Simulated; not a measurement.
# Simulated STM of Cu(100)-c(2x2)-Si surface alloy, part 2 of 3

Wanted: filled- and empty-state images of Cu(100)-c(2x2)-Si surface alloy.

Plane-wave DFT, PBE, built-in PAW (the session's first sound run).

So far, work function, upper face (eV): step 2 (relaxing the slab) 4.70.

## (3) Images and spectra

This step: plane-wave DFT, PBE, built-in PAW; Tersoff-Hamann images.

In the Tersoff-Hamann model the current follows the density of the states between the Fermi level and the bias, at the tip's place. That density is a faint tail, so the mesh is dense, empty bands are added and converged tightly, and narrow windows give the spectrum.

Contents of input.yaml:

```yaml
crystal:
  lattice:
    - [3.61, 0.0, 0.0]
    - [0.0, 3.61, 0.0]
    - [0.0, 0.0, 22.715]
  atoms:
    - { symbol: Cu, position: [0.0, 0.5, 0.3742020691] }
    - { symbol: Cu, position: [0.5, 0.0, 0.3742020691] }
    - { symbol: Cu, position: [0.0, 0.0, 0.4536649791] }
    - { symbol: Cu, position: [0.5, 0.5, 0.4536649791] }
    - { symbol: Cu, position: [0.0, 0.5, 0.535139354] }
    - { symbol: Cu, position: [0.5, 0.0, 0.535139354] }
    - { symbol: Cu, position: [0.0, 0.0, 0.6169432832] }
    - { symbol: Si, position: [0.5, 0.5, 0.6120752348] }
kpoints:
  mp_grid: { grid: [16, 16, 1] }
hamiltonian:
  xc: pbe
scf:
  occupations: { method: fermi_dirac, width: 0.05 }
  convergence: { dr2_threshold: 1.0e-09 }
  n_extra_bands: 18
efield:
  axis: 3
  dipole_correction: true
  ramp_position: 0.97
  ramp_width: 0.06
output:
  band_densities:
    - { e_range: [-0.1, 0] }
    - { e_range: [-0.5, 0] }
    - { e_range: [-1.0, 0] }
    - { e_range: [0, 0.1] }
    - { e_range: [0, 0.5] }
    - { e_range: [0, 1.0] }
    - { e_range: [-2.0, -1.8] }
    - { e_range: [-1.8, -1.6] }
    - { e_range: [-1.6, -1.4] }
    - { e_range: [-1.4, -1.2] }
    - { e_range: [-1.2, -1.0] }
    - { e_range: [-1.0, -0.8] }
    - { e_range: [-0.8, -0.6] }
    - { e_range: [-0.6, -0.4] }
    - { e_range: [-0.4, -0.2] }
    - { e_range: [-0.2, 0.0] }
    - { e_range: [0.0, 0.2] }
    - { e_range: [0.2, 0.4] }
    - { e_range: [0.4, 0.6] }
    - { e_range: [0.6, 0.8] }
    - { e_range: [0.8, 1.0] }
    - { e_range: [1.0, 1.2] }
    - { e_range: [1.2, 1.4] }
    - { e_range: [1.4, 1.6] }
    - { e_range: [1.6, 1.8] }
    - { e_range: [1.8, 2.0] }
  band_residual_tolerance: 0.0001
  dos: { projected: true, e_range: [-5, 4] }
  write_potential: true
  write_density: true
  volumetric_format: npy
```

Command:

```
> dft run input.yaml --threads 4 --pin off --max-ram 6144MiB --backend cpu --events-out ev --progress --plain --runs-dir out
```

Numbers of over 12 decimals in the logs are rounded to 6 here.

Log:

```text
[...]
Crystal: 8 atoms, lattice volume = 296.024 Å³
Basis set: ecut = 420 eV, 5755 PW (Γ)
Bands: 87, of which v1, the nominal top of the filled ones, is band 69 counted from 1 (68 counted from 0)
Symmetry: 8 space group operations
[...]
k-points: 45 of 256
[...]
SCF iter   1: F=—  HF=-47009.936030 eV  |F-HF|=—  |Δ(HF+E_count)|=         —  Δρ=3.38e-3  dr2=1.30e-1  ethr=1.77e-3  p=-0.012 e·Å  D=-7.64e-3 V/Å  ΔV_dip=0.17 eV  dr2_dipole=4.10e-2  V_vac-E_F(+/−)=4.58/4.40 eV  ⟨swp⟩=8.3  Hψ=17931  notcnv=0  defer=208
[...]
SCF iter  13: F=-47009.943214 eV  HF=-47009.943214 eV  |F-HF|=9.90e-10  |Δ(HF+E_count)|=   9.39e-9  Δρ=3.28e-7  dr2=2.65e-10  ethr=1.00e-12  p=-0.014 e·Å  D=-8.32e-3 V/Å  ΔV_dip=0.19 eV  dr2_dipole=7.77e-12  V_vac-E_F(+/−)=4.69/4.51 eV  ⟨swp⟩=18.5  Hψ=18279  notcnv=0
[...]
SCF 1 converged in 13 iterations: F = -47009.943214 eV  dr2 = 2.65e-10
[...]
WARN: The output density's exchange-correlation potential varies sharply where the density is thin. Do not read a vacuum level from v_tot or v_xc, or from such a field of the output density. On a cell that repeats whose density bears no net charge and no dipole along the vacuum's axis use v_es (v_loc + v_h of the components); under efield.dipole_correction with no amplitude use v_es + v_field, which holds any externa [...]
SCF converged after 13 iterations
Free energy (F): -47009.943214 eV
[...]
Internal energy: -47009.920138 eV  (E = F + TS)
E sigma→0 (E₀):  -47009.931676 eV
Entropy (-TS):   -0.023076 eV (-2.884 meV/atom)
Fermi energy:    2.182609 eV
Dipole field:    D = -0.008319 V/Å  (p = -0.013610 e·Å, saw-weighted, corrected)
Work function:   Φ+ = 4.6947 eV   Φ− = 4.5057 eV
[...]
--- Band table (eV; the first three rows and the last of 45) ---
  k-point 0: bands = [... 65 lower, 0.7384, 1.1258, 2.5911, 2.6540, 2.6540, 5.5102, 5.5102, 5.8276, ... 14 higher]
  k-point 1: bands = [... 65 lower, 0.7318, 1.0879, 2.3673, 2.6912, 2.7390, 5.0979, 5.5945, 6.0393, ... 14 higher]
  k-point 2: bands = [... 65 lower, 0.8990, 0.9900, 1.7710, 2.9598, 2.9746, 4.2641, 5.8384, 6.2291, ... 14 higher]
  k-point 44: bands = [... 65 lower, 0.6408, 0.7372, 1.5821, 1.7958, 1.7958, 2.1411, 2.1444, 4.0454, ... 14 higher]
--- Band densities, each state counted as filled ---
  window                                       electrons  max residual (eV)  cut levels
  e_range: [-0.1, 0]                            0.265625             3.8e-6           0
  e_range: [-0.5, 0]                            1.484375             3.8e-6           0
  e_range: [-1, 0]                              3.039062             3.8e-6           0
  e_range: [0, 0.1]                             0.343750             1.9e-5           0
  e_range: [0, 0.5]                             1.585938             3.8e-5           0
  e_range: [0, 1]                               2.929688             4.8e-5           0
  e_range: [-2, -1.8]                           5.210938             1.8e-6           0
  e_range: [-1.8, -1.6]                         4.117188             1.0e-6           0
  e_range: [-1.6, -1.4]                         3.742188             2.7e-6           0
  e_range: [-1.4, -1.2]                         1.375000             1.5e-6           0
  e_range: [-1.2, -1]                           0.695312             1.5e-6           0
  e_range: [-1, -0.8]                           0.906250             1.4e-6           0
  e_range: [-0.8, -0.6]                         0.429688             1.4e-6           0
  e_range: [-0.6, -0.4]                         0.687500             1.4e-6           0
  e_range: [-0.4, -0.2]                         0.437500             2.4e-6           0
  e_range: [-0.2, 0]                            0.578125             3.8e-6           0
  e_range: [0, 0.2]                             0.562500             2.4e-5           0
  e_range: [0.2, 0.4]                           0.625000             3.8e-5           0
  e_range: [0.4, 0.6]                           0.773438             3.1e-5           0
  e_range: [0.6, 0.8]                           0.250000             2.3e-5           0
  e_range: [0.8, 1]                             0.718750             4.8e-5           0
  e_range: [1, 1.2]                             0.343750             3.5e-5           0
  e_range: [1.2, 1.4]                           0.640625             3.4e-5           0
  e_range: [1.4, 1.6]                           0.437500             3.2e-5           0
  e_range: [1.6, 1.8]                           0.468750             3.5e-5           0
  e_range: [1.8, 2]                             0.554688             2.2e-5           0
```

The job ended after 33 s (4 threads of Intel Xeon Platinum 8488C (Sapphire Rapids), shared host; peak memory 1.6 GiB; 2.1 min of CPU time).

Numbers from this step:

```yaml
energy_at_zero_smearing: -47009.9317 eV
work_function_upper_face: 4.695 eV
work_function_lower_face: 4.506 eV
dipole_along_the_normal: -0.01361 e·Å
decay_constant_at_minus_0p1_v: 1.203 Å⁻¹
decay_constant_at_minus_0p5_v: 1.220 Å⁻¹
decay_constant_at_minus_1_v: 1.227 Å⁻¹
decay_constant_at_plus_0p1_v: 1.226 Å⁻¹
decay_constant_at_plus_0p5_v: 1.213 Å⁻¹
decay_constant_at_plus_1_v: 1.145 Å⁻¹
step_between_the_vacuum_levels: 0.1890 eV
```

Tip height over the top atom over a1 and a2. Constant current at the density 3.232e-04 e/Å^3, sample bias +1 V.

Ten even steps from '_' (2.92 Å) to '@' (3.10 Å):
```
++++++====----::....____________....::----====++++
++++======----::::......____......::::----======++
==========------::::::........::::::------========
========--------------::::::::--------------======
------------------================----------------
------------========++++++++++++========----------
::::::------====++++************++++====------::::
....::::----==++****############****++==----::::..
......::--====++**##%%%%%%%%%%%%##**++====--::....
____..::--==++**##%%%%@@@@@@@@%%%%##**++==--::..__
____....::==++**##%%@@@@@@@@@@@@%%##**++==::....__
______..::==++**##%%@@@@@@@@@@@@%%##**++==::..____
______..::==++**##%%@@@@@@@@@@@@%%##**++==::..____
____....::==++**##%%@@@@@@@@@@@@%%##**++==::....__
____..::--==++**##%%%%@@@@@@@@%%%%##**++==--::..__
......::--====++**##%%%%%%%%%%%%##**++====--::....
....::::----==++****############****++==----::::..
::::::------====++++************++++====------::::
------------========++++++++++++========----------
------------------================----------------
========--------------::::::::--------------======
==========------::::::........::::::------========
++++======----::::......____......::::----======++
++++++====----::....____________....::----====++++
++++++====----::....____________....::----====++++
```
Columns: a1 from 0 to 0.96; rows upwards: a2 from 0 to 0.96.

Tip height over the top atom over a1 and a2. Constant current at the density 2.062e-07 e/Å^3, sample bias -0.1 V.

Ten even steps from '_' (4.991 Å) to '@' (5.018 Å):
```
..................________________................
......................________....................
..................................................
........::::::::::::::::::::::::::::::::::::......
........::::::::--------------------::::::::......
........::::----========++++========----::::......
........::::--====++++++****++++++====--::::......
__......::--====++****########****++====--::......
____....::--==++**####%%%%%%%%####**++==--::....__
____....::--==++**##%%%%%%%%%%%%##**++==--::....__
______..::--==++##%%%%@@@@@@@@%%%%##++==--::..____
______..::--++**##%%%%@@@@@@@@%%%%##**++--::..____
______..::--++**##%%%%@@@@@@@@%%%%##**++--::..____
______..::--==++##%%%%@@@@@@@@%%%%##++==--::..____
____....::--==++**##%%%%%%%%%%%%##**++==--::....__
____....::--==++**####%%%%%%%%####**++==--::....__
__......::--====++****########****++====--::......
........::::--====++++++****++++++====--::::......
........::::----========++++========----::::......
........::::::::--------------------::::::::......
........::::::::::::::::::::::::::::::::::::......
..................................................
......................________....................
..................________________................
................____________________..............
```
Columns: a1 from 0 to 0.96; rows upwards: a2 from 0 to 0.96.

Tip height over the top atom over a1 and a2. Constant current at the density 1.201e-04 e/Å^3, sample bias -0.5 V.

Ten even steps from '0' (2.94 Å) to '9' (3.05 Å):
```
9998765432100001234567899
9988765432110011234567889
8887765432211112234567788
7777665443322223344566777
6666655544443344445556666
5555555555555555555555555
4444455556666666655554444
3333445566777777665544333
2222345667788887766543222
1112345677889988776543211
0011245678899998876542110
0001235678999999876532100
0001235678999999876532100
0011245678899998876542110
1112345677889988776543211
2222345667788887766543222
3333445566777777665544333
4444455556666666655554444
5555555555555555555555555
6666655544443344445556666
7777665443322223344566777
8887765432211112234567788
9988765432110011234567889
9998765432100001234567899
9998765432100001234567899
```
Columns: a1 from 0 to 0.96; rows upwards: a2 from 0 to 0.96.

Tip height over the top atom over a1 and a2. Constant current at the density 1.808e-06 e/Å^3, sample bias -1 V.

Ten even steps from '0' (4.991 Å) to '9' (5.019 Å):
```
9998876532110011235678899
9998765432110011234567899
8888765432110011234567888
8877655332110011233556778
7766554322110011223455667
6655543221100001122345556
5544332211100001112233445
3333322111000000111223333
2222221110000000011122222
1111111100000000001111111
1111110000000000000011111
0000000000000000000000000
0000000000000000000000000
1111110000000000000011111
1111111100000000001111111
2222221110000000011122222
3333322111000000111223333
5544332211100001112233445
6655543221100001122345556
7766554322110011223455667
8877655332110011233556778
8888765432110011234567888
9998765432110011234567899
9998876532110011235678899
9998876532110011235678899
```
Columns: a1 from 0 to 0.96; rows upwards: a2 from 0 to 0.96.

Density over a1 and a2. Constant height 5 Å over the top atom, sample bias +0.5 V.

Ten even steps from '0' (1.11 × 1e-6 e/Å³) to '9' (1.33 × 1e-6 e/Å³):
```
0000001111122221111100000
0000011112222222211110000
0000111222223322222111000
0001112223333333322211100
0011122334444444433221110
1111223344555555443322111
1112233455666666554332211
1112234556777777655432211
1122344567888888765443221
1122345678899998876543221
1222345678999999876543222
1223345678999999876543322
1223345678999999876543322
1222345678999999876543222
1122345678899998876543221
1122344567888888765443221
1112234556777777655432211
1112233455666666554332211
1111223344555555443322111
0011122334444444433221110
0001112223333333322211100
0000111222223322222111000
0000011112222222211110000
0000001111122221111100000
0000001111111111111100000
```
Columns: a1 from 0 to 0.96; rows upwards: a2 from 0 to 0.96.

The local density of states 4 A over the top atom by energy, zero at the Fermi level; values in e/(Å³ eV):

```tsv
energy (eV)	mean over the cell	over Si (atom 8)	over Cu (atom 7)
-1.90	5.6e-6	5.5e-6	6.2e-6
-1.70	5.6e-6	5.5e-6	6.2e-6
-1.50	1.9e-5	1.9e-5	1.9e-5
-1.30	2.3e-5	2.3e-5	2.5e-5
-1.10	9.4e-6	1.1e-5	8.4e-6
-0.90	2.6e-5	2.4e-5	3.1e-5
-0.70	1.2e-5	1.4e-5	1.1e-5
-0.50	3.4e-5	3.8e-5	3.3e-5
-0.30	1.0e-5	6.9e-6	1.5e-5
-0.10	2.6e-5	2.7e-5	2.6e-5
-0.05	2.4e-5	2.7e-5	2.3e-5
0.05	4.5e-5	4.7e-5	4.7e-5
0.10	2.6e-5	2.8e-5	2.7e-5
0.30	2.8e-5	3.6e-5	2.4e-5
0.50	3.0e-5	4.2e-5	2.4e-5
0.70	2.2e-5	1.9e-5	2.5e-5
0.90	6.1e-5	5.6e-5	7.1e-5
1.10	3.1e-5	2.8e-5	3.8e-5
1.30	5.7e-5	6.1e-5	5.8e-5
1.50	3.9e-5	3.6e-5	4.3e-5
1.70	6.3e-5	5.2e-5	7.7e-5
1.90	7.9e-5	3.7e-5	1.5e-4
```

States from -1 to 0 eV. Table of planar mean of the window's density by height over the top atom:

```tsv
height over the top atom (Å)	planar mean of the window's density (e/Å³)
1.50	0.00757
1.75	0.00443
2.00	0.00253
2.25	0.00142
2.50	8.0e-4
2.75	4.4e-4
3.00	2.4e-4
3.25	1.3e-4
3.50	7.3e-5
3.75	4.0e-5
4.00	2.2e-5
4.25	1.2e-5
4.50	6.3e-6
4.75	3.4e-6
5.00	1.8e-6
5.25	9.7e-7
5.50	5.2e-7
5.75	2.8e-7
6.00	1.5e-7
6.25	7.9e-8
6.50	4.2e-8
6.75	2.2e-8
7.00	1.2e-8
```

Projected DOS per atom over height of the atomic layer and energy from the Fermi level. Layers: Cu2 Cu2 Cu2 CuSi from below.

Ten even steps from '_' (0.04 states/eV) to '@' (5.18 states/eV), each cell a mean:
```
________
________
________
________
________
________
________
________
________
______..
________
________
..______
@@==..__
@@##--..
@@**##==
++++**++
==**##++
--++++==
..====..
..--==..
__..::__
```
Columns: height of the atomic layer (Å) from 8.5 to 14.0; rows upwards: energy from the Fermi level (eV) from -4.97 to 3.92.

Band density in the ca plane at fractional y = 0.500, with atoms of Cu and Si within 0.2 Å of it.

Ten steps, logarithmic in the rise over the least value, from '0' (0.00 × 1e-2 Å⁻³) to '9' (4.42 × 1e-2 Å⁻³), each cell a mean:
```
00000123477412222258853333322100000000000000
00000122343222222234433444433210000000000000
00000112233223333222234555553210000000000000
00000012222235774322344444664310000000000000
00000012222235885322345434664310000000000000
00000112222224553222334545654210000000000000
00000112333222322233334455543210000000000000
00000123455322222246643344332110000000000000
00000123589412222259963333222100000000000000
```
Columns run along c (16.0 Å, from fractional 0.22 to 0.93 of the cell), rows up along a (3.6 Å). Atoms in or near the plane, at fractional coordinates: Cu at (0.37, 0.00), Cu at (0.45, 0.50), Cu at (0.54, 0.00), Si at (0.61, 0.50).

Band density in the ca plane at fractional y = 0.500, with atoms of Cu and Si within 0.2 Å of it.

Ten steps, logarithmic in the rise over the least value, from '0' (0.00 Å⁻³) to '9' (0.26 Å⁻³), each cell a mean:
```
00000123478412222258852233221100000000000000
00000122344222222234433344432100000000000000
00000112232223332222234445543210000000000000
00000012222225774212234434554210000000000000
00000011222225995211234434554210000000000000
00000112222224663222234445553210000000000000
00000112333222322223223445543210000000000000
00000123355322222246642333332100000000000000
00000123599512222259962222221100000000000000
```
Columns run along c (16.0 Å, from fractional 0.22 to 0.93 of the cell), rows up along a (3.6 Å). Atoms in or near the plane, at fractional coordinates: Cu at (0.37, 0.00), Cu at (0.45, 0.50), Cu at (0.54, 0.00), Si at (0.61, 0.50).

Band density in the ca plane at fractional y = 0.500, with atoms of Cu and Si within 0.2 Å of it.

Ten steps, logarithmic in the rise over the least value, from '0' (0.00 Å⁻³) to '9' (0.57 Å⁻³), each cell a mean:
```
00000123478411122258852222221100000000000000
00000122344222222234423334332100000000000000
00000112222223332222233444543210000000000000
00000112222224774222234434553210000000000000
00000112222225885222234423554210000000000000
00000112222223553222234444543210000000000000
00000112233222222223223344432110000000000000
00000123355211222246632233322100000000000000
00000123599521122259962222221100000000000000
```
Columns run along c (16.0 Å, from fractional 0.22 to 0.93 of the cell), rows up along a (3.6 Å). Atoms in or near the plane, at fractional coordinates: Cu at (0.37, 0.00), Cu at (0.45, 0.50), Cu at (0.54, 0.00), Si at (0.61, 0.50).

By hand: a state at energy E under a flat barrier decays with κ = 0.512 √(barrier in eV) Å⁻¹. For the window at +0.1 V the mean barrier is 4.69 − (+0.05) = 4.64 eV, so κ = 1.10 Å⁻¹ for states at the zone centre; the fit gives 1.23 Å⁻¹. It is larger, as for states with momentum along the surface, which decay faster.

Over the biases and setpoints the corrugation runs from 0.020 to 0.23 Å.

[end of part 2 of 3]

[Logs are printed without paths, hosts, clocks, repeated set-up lines and the standing remarks that a program may print on its own settings, such as how far it seeks lower states.]

[Hosts, paths, dates, database ids (printed as entryN), source tags and the programs' standing remarks are cut or masked in the printed files.]
